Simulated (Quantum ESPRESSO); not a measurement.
# Band extrema and thermoelectric coefficients of Si, part 2 of 5

Aim: where do the bands of Si have their extrema, how heavy are electrons and holes, and what Seebeck coefficient follows?

Quantum ESPRESSO 7.5; DFT PBEsol, scalar-relativistic, plane waves, GBRV ultrasoft pseudopotentials.

So far, gap on the ground-state mesh (eV): step 2 (a first look on a coarse mesh) 0.594.

## 3. Relaxation

Gaps and masses hang on the geometry, which is therefore relaxed at this level first.

The input, relax.in:

```
&CONTROL
  calculation   = 'vc-relax'
  prefix        = 'x'
  outdir        = './tmp'
  pseudo_dir    = './pseudo'
  tprnfor       = .true.
  tstress       = .true.
  forc_conv_thr = 2.0d-05
  etot_conv_thr = 1.0d-07
  nstep         = 40
/
&SYSTEM
  ibrav       = 0
  nat         = 2
  ntyp        = 1
  ecutwfc     = 40.0
  ecutrho     = 240.0
  occupations = 'fixed'
  nbnd        = 6
/
&ELECTRONS
  conv_thr         = 1.0d-11
  mixing_beta      = 0.7
  electron_maxstep = 100
/
&IONS
/
&CELL
  press_conv_thr = 0.1
/
ATOMIC_SPECIES
 Si     28.0850  Si.upf
CELL_PARAMETERS angstrom
     0.000000000    2.715500000    2.715500000
     2.715500000    0.000000000    2.715500000
     2.715500000    2.715500000    0.000000000
ATOMIC_POSITIONS crystal
 Si     0.000000000   0.000000000   0.000000000
 Si     0.250000000   0.250000000   0.250000000
K_POINTS automatic
 10 10 10 0 0 0
```

Started as:

```sh
$ OMP_NUM_THREADS=1 mpirun -n 4 pw.x -nk 4 -in relax.in > relax.out
```

Output:

```text
[banner, memory and clock lines left out]
Program PWSCF v.7.5

     Message from routine setup:
     using ibrav=0 with symmetry is DISCOURAGED, use correct ibrav instead

     G-vector sticks info

     bravais-lattice index     =            0
     lattice parameter (alat)  =       7.2571  a.u.
     unit-cell volume          =     270.2564 (a.u.)^3
     number of atoms/cell      =            2
     number of atomic types    =            1
     number of electrons       =         8.00
     number of Kohn-Sham states=            6
     kinetic-energy cutoff     =      40.0000  Ry
     charge density cutoff     =     240.0000  Ry
     scf convergence threshold =      1.0E-11
     mixing beta               =       0.7000
     number of iterations used =            8  plain     mixing
     energy convergence thresh.=      1.0E-07
     force convergence thresh. =      2.0E-05
     press convergence thresh. =      1.0E-01
     Exchange-correlation= SLA  PW   PSX  PSC
                           (   1   4  10   8   0   0   0)
     nstep                     =           40

     celldm(1)=   7.257109  celldm(2)=   0.000000  celldm(3)=   0.000000
     celldm(4)=   0.000000  celldm(5)=   0.000000  celldm(6)=   0.000000

     crystal axes: (cart. coord. in units of alat)
               a(1) = (   0.000000   0.707107   0.707107 )
               a(2) = (   0.707107   0.000000   0.707107 )
               a(3) = (   0.707107   0.707107   0.000000 )

     reciprocal axes: (cart. coord. in units 2 pi/alat)
               b(1) = ( -0.707107  0.707107  0.707107 )
               b(2) = (  0.707107 -0.707107  0.707107 )
               b(3) = (  0.707107  0.707107 -0.707107 )

     PseudoPot. # 1 for Si read from file:
     ./pseudo/Si.upf
     Pseudo is Ultrasoft + core correction, Zval =  4.0
     Using radial grid of  899 points,  6 beta functions with:
                l(1) =   0
                l(2) =   0
                l(3) =   1
                l(4) =   1
                l(5) =   2
                l(6) =   2
     Q(r) pseudized with  8 coefficients,  rinner =    0.900   0.900   0.900
                                                       0.900   0.900

     atomic species   valence    mass     pseudopotential
     Si                4.00    28.08500     Si( 1.00)

     48 Sym. Ops., with inversion, found (24 have fractional translation)

   Cartesian axes

     site n.     atom                  positions (alat units)
         1        Si     tau(   1) = (   0.0000000   0.0000000   0.0000000  )
         2        Si     tau(   2) = (   0.3535534   0.3535534   0.3535534  )

     number of k points=    47
                       cart. coord. in units 2pi/alat
        k(    1) = (   0.0000000   0.0000000   0.0000000), wk =   0.0020000
        k(    2) = (   0.0707107   0.0707107  -0.0707107), wk =   0.0160000
        k(    3) = (   0.1414214   0.1414214  -0.1414214), wk =   0.0160000
        k(    4) = (   0.2121320   0.2121320  -0.2121320), wk =   0.0160000
        k(    5) = (   0.2828427   0.2828427  -0.2828427), wk =   0.0160000
        k(    6) = (  -0.3535534  -0.3535534   0.3535534), wk =   0.0080000
        k(    7) = (   0.1414214  -0.0000000   0.0000000), wk =   0.0120000
        k(    8) = (   0.2121320   0.0707107  -0.0707107), wk =   0.0480000
        k(    9) = (   0.2828427   0.1414214  -0.1414214), wk =   0.0480000
        k(   10) = (   0.3535534   0.2121320  -0.2121320), wk =   0.0480000
        k(   11) = (  -0.2828427  -0.4242641   0.4242641), wk =   0.0480000
        k(   12) = (  -0.2121320  -0.3535534   0.3535534), wk =   0.0480000
        k(   13) = (  -0.1414214  -0.2828427   0.2828427), wk =   0.0480000
        k(   14) = (  -0.0707107  -0.2121320   0.2121320), wk =   0.0480000
        k(   15) = (   0.0000000  -0.1414214   0.1414214), wk =   0.0240000
        k(   16) = (   0.2828427  -0.0000000   0.0000000), wk =   0.0120000
[...]
Dense  grid:    16889 G-vectors     FFT dimensions: (  36,  36,  36)

     Smooth grid:     9257 G-vectors     FFT dimensions: (  32,  32,  32)

     Initial potential from superposition of free atoms

     starting charge       7.9987, renormalised to       8.0000
     Starting wfcs are    8 randomized atomic wfcs

     per-process dynamical memory:    17.0 Mb

     Self-consistent Calculation

     iteration #  1     ecut=    40.00 Ry     beta= 0.70
     Davidson diagonalization with overlap
     ethr =  1.00E-02,  avg # of iterations =  3.0

     Threshold (ethr) on eigenvalues was too large:
     Diagonalizing with lowered threshold

     Davidson diagonalization with overlap
     ethr =  6.38E-04,  avg # of iterations =  1.7

     total energy              =     -19.11702062 Ry
     estimated scf accuracy    <       0.05431514 Ry

     iteration #  2     ecut=    40.00 Ry     beta= 0.70
     Davidson diagonalization with overlap
     ethr =  6.79E-04,  avg # of iterations =  1.1

     total energy              =     -19.11962964 Ry
     estimated scf accuracy    <       0.00186703 Ry

     iteration #  3     ecut=    40.00 Ry     beta= 0.70
     Davidson diagonalization with overlap
     ethr =  2.33E-05,  avg # of iterations =  4.1

     total energy              =     -19.11990722 Ry
     estimated scf accuracy    <       0.00003463 Ry

     iteration #  4     ecut=    40.00 Ry     beta= 0.70
     Davidson diagonalization with overlap
     ethr =  4.33E-07,  avg # of iterations =  4.9

     total energy              =     -19.11994651 Ry
     estimated scf accuracy    <       0.00000032 Ry

     iteration #  5     ecut=    40.00 Ry     beta= 0.70
     Davidson diagonalization with overlap
     ethr =  3.99E-09,  avg # of iterations =  3.9

     total energy              =     -19.11994700 Ry
     estimated scf accuracy    <       0.00000002 Ry

     iteration #  6     ecut=    40.00 Ry     beta= 0.70
     Davidson diagonalization with overlap
     ethr =  3.09E-10,  avg # of iterations =  2.0

     total energy              =     -19.11994701 Ry
     estimated scf accuracy    <          1.8E-10 Ry

     iteration #  7     ecut=    40.00 Ry     beta= 0.70
     Davidson diagonalization with overlap
     ethr =  2.22E-12,  avg # of iterations =  4.2

     total energy              =     -19.11994701 Ry
     estimated scf accuracy    <          1.2E-11 Ry

     iteration #  8     ecut=    40.00 Ry     beta= 0.70
     Davidson diagonalization with overlap
     ethr =  1.48E-13,  avg # of iterations =  2.9

     End of self-consistent calculation

          k = 0.0000 0.0000 0.0000 (  1139 PWs)   bands (ev):

    -5.8408   6.1459   6.1459   6.1459   8.6668   8.6668

[...]
b(1) = ( -0.706961  0.706961  0.706961 )
               b(2) = (  0.706961 -0.706961  0.706961 )
               b(3) = (  0.706961  0.706961 -0.706961 )

     PseudoPot. # 1 for Si read from file:
     ./pseudo/Si.upf
     Pseudo is Ultrasoft + core correction, Zval =  4.0
     Using radial grid of  899 points,  6 beta functions with:
                l(1) =   0
                l(2) =   0
                l(3) =   1
                l(4) =   1
                l(5) =   2
                l(6) =   2
     Q(r) pseudized with  8 coefficients,  rinner =    0.900   0.900   0.900
                                                       0.900   0.900

     atomic species   valence    mass     pseudopotential
     Si                4.00    28.08500     Si( 1.00)

     48 Sym. Ops., with inversion, found (24 have fractional translation)

   Cartesian axes

     site n.     atom                  positions (alat units)
         1        Si     tau(   1) = (   0.0000000  -0.0000000  -0.0000000  )
         2        Si     tau(   2) = (   0.3536263   0.3536263   0.3536263  )

     number of k points=    47
                       cart. coord. in units 2pi/alat
[...]
k(   40) = (   0.0000000  -0.2827844   0.4241766), wk =   0.0480000
        k(   41) = (  -0.1413922  -0.5655687   0.7069609), wk =   0.0480000
        k(   42) = (  -0.0706961  -0.4948726   0.6362648), wk =   0.0960000
        k(   43) = (  -0.0000000  -0.4241766   0.5655687), wk =   0.0480000
        k(   44) = (  -0.7069609   0.1413922   0.0000000), wk =   0.0240000
        k(   45) = (  -0.1413922  -0.4241766   0.7069609), wk =   0.0480000
        k(   46) = (  -0.0706961  -0.3534805   0.6362648), wk =   0.0480000
        k(   47) = (  -0.7069609   0.2827844   0.0000000), wk =   0.0240000

     Dense  grid:    16889 G-vectors     FFT dimensions: (  36,  36,  36)

     Smooth grid:     9305 G-vectors     FFT dimensions: (  32,  32,  32)

     Initial potential from superposition of free atoms

     starting charge       7.9987, renormalised to       8.0000
     Starting wfcs are    8 randomized atomic wfcs

     per-process dynamical memory:    30.5 Mb

     Self-consistent Calculation

     iteration #  1     ecut=    40.00 Ry     beta= 0.70
[...]
total energy              =     -19.11711147 Ry
     estimated scf accuracy    <       0.05521620 Ry

     iteration #  2     ecut=    40.00 Ry     beta= 0.70
     Davidson diagonalization with overlap
     ethr =  6.90E-04,  avg # of iterations =  1.0

     total energy              =     -19.11973157 Ry
     estimated scf accuracy    <       0.00178985 Ry

     iteration #  3     ecut=    40.00 Ry     beta= 0.70
     Davidson diagonalization with overlap
     ethr =  2.24E-05,  avg # of iterations =  2.0

     total energy              =     -19.11993876 Ry
     estimated scf accuracy    <       0.00002908 Ry

     iteration #  4     ecut=    40.00 Ry     beta= 0.70
     Davidson diagonalization with overlap
     ethr =  3.63E-07,  avg # of iterations =  2.9

     total energy              =     -19.11994706 Ry
     estimated scf accuracy    <       0.00000026 Ry

     iteration #  5     ecut=    40.00 Ry     beta= 0.70
     Davidson diagonalization with overlap
     ethr =  3.26E-09,  avg # of iterations =  4.2

     total energy              =     -19.11994742 Ry
     estimated scf accuracy    <          8.8E-09 Ry

     iteration #  6     ecut=    40.00 Ry     beta= 0.70
     Davidson diagonalization with overlap
     ethr =  1.10E-10,  avg # of iterations =  3.6

     total energy              =     -19.11994742 Ry
     estimated scf accuracy    <          9.8E-11 Ry

     iteration #  7     ecut=    40.00 Ry     beta= 0.70
     Davidson diagonalization with overlap
     ethr =  1.23E-12,  avg # of iterations =  3.6

     total energy              =     -19.11994742 Ry
     estimated scf accuracy    <          6.6E-12 Ry

     iteration #  8     ecut=    40.00 Ry     beta= 0.70
     Davidson diagonalization with overlap
     ethr =  1.00E-13,  avg # of iterations =  2.5

     total energy              =     -19.11994742 Ry
     estimated scf accuracy    <          3.4E-13 Ry

     iteration #  9     ecut=    40.00 Ry     beta= 0.70
     Davidson diagonalization with overlap
     ethr =  1.00E-13,  avg # of iterations =  1.0

     End of self-consistent calculation

          k = 0.0000 0.0000 0.0000 (  1139 PWs)   bands (ev):

[...]
k = 0.1414-0.0000 0.0000 (  1171 PWs)   bands (ev):

[...]
k = 0.3535 0.2121-0.2121 (  1150 PWs)   bands (ev):

[...]
k = 0.0000-0.1414 0.1414 (  1165 PWs)   bands (ev):

[...]
k = 0.2828-0.0000 0.0000 (  1170 PWs)   bands (ev):

[...]
k = 0.3535 0.0707-0.0707 (  1154 PWs)   bands (ev):

[...]
k = 0.4242 0.1414-0.1414 (  1156 PWs)   bands (ev):

[...]
k = 0.0000-0.2828 0.2828 (  1159 PWs)   bands (ev):

[...]
k = 0.4242 0.0000-0.0000 (  1166 PWs)   bands (ev):

[...]
k = 0.4949 0.0707-0.0707 (  1149 PWs)   bands (ev):

[...]
k = 0.5656-0.0000 0.0000 (  1154 PWs)   bands (ev):

[...]
k = 0.0000-0.5656 0.5656 (  1152 PWs)   bands (ev):

[...]
k = 0.2828 0.1414-0.0000 (  1154 PWs)   bands (ev):

[...]
k = 0.3535 0.2121-0.0707 (  1152 PWs)   bands (ev):

[...]
k = 0.4242 0.1414-0.0000 (  1152 PWs)   bands (ev):

[...]
k =-0.2121-0.4949 0.6363 (  1158 PWs)   bands (ev):

[...]
k =-0.1414-0.4242 0.5656 (  1158 PWs)   bands (ev):

[...]
k =-0.0707-0.3535 0.4949 (  1156 PWs)   bands (ev):

[...]
k = 0.0000-0.2828 0.4242 (  1149 PWs)   bands (ev):

[...]
k =-0.1414-0.5656 0.7070 (  1162 PWs)   bands (ev):

[...]
k =-0.0707-0.4949 0.6363 (  1153 PWs)   bands (ev):

[...]
k =-0.0000-0.4242 0.5656 (  1153 PWs)   bands (ev):

    -2.2636  -0.8814   1.7478   3.3970   8.2146  11.1670

          k =-0.7070 0.1414 0.0000 (  1156 PWs)   bands (ev):

    -1.6330  -1.6330   2.8438   2.8438   7.6068   7.6068

          k =-0.1414-0.4242 0.7070 (  1151 PWs)   bands (ev):

    -2.6795  -0.4282   2.1111   3.1101   9.4598   9.8167

          k =-0.0707-0.3535 0.6363 (  1162 PWs)   bands (ev):

    -2.1644  -0.9393   1.9509   2.8552   9.7225  10.0599

          k =-0.7070 0.2828 0.0000 (  1160 PWs)   bands (ev):

    -1.5362  -1.5362   2.3170   2.3170   9.4880   9.4880

     highest occupied, lowest unoccupied level (ev):     6.1395    6.6156

!    total energy              =     -19.11994742 Ry
     estimated scf accuracy    <          2.0E-14 Ry

     The total energy is the sum of the following terms:
     one-electron contribution =       5.10353845 Ry
     hartree contribution      =       1.09525734 Ry
     xc contribution           =      -8.52635733 Ry
     ewald contribution        =     -16.79238589 Ry

     convergence has been achieved in   9 iterations

     Forces acting on atoms (cartesian axes, Ry/au):

     atom    1 type  1   force =     0.00000000    0.00000000   -0.00000000
     atom    2 type  1   force =    -0.00000000   -0.00000000   -0.00000000

     Total force =     0.000000     Total SCF correction =     0.000000

     Computing stress (Cartesian axis) and pressure

          total   stress  (Ry/bohr**3)                   (kbar)     P=        0.00
   0.00000000  -0.00000000  -0.00000000            0.00       -0.00       -0.00
   0.00000000   0.00000000   0.00000000            0.00        0.00        0.00
  -0.00000000   0.00000000   0.00000000           -0.00        0.00        0.00

     XML data file, charge density, pseudopotentials, collected wavefunctions
```

Elapsed: 6.7 s, on 4 MPI ranks of Arm Neoverse V1, shared host; peak memory 0.08 GiB.

Little changed from the start: no atom moved by 0.005 Å and no cell edge by 0.1 %.

This step gave:

```
free energy                  : -260.1401 eV
energy per atom              : -130.0701 eV
volume per atom              : 20.04 Å³
pressure                     : 0 GPa
gap on the ground-state mesh : 0.4761 eV
```

(Part 2 of 5 ends here.)

[Launcher and loader lines and one remark on files are left out of these logs.]

[Logs are printed without paths, hosts, clocks, repeated set-up lines and the standing remarks that a program may print on its own settings, such as how far it seeks lower states.]

[Hosts, paths, dates, database ids (printed as entryN), source tags and the programs' standing remarks are cut or masked in the printed files.]
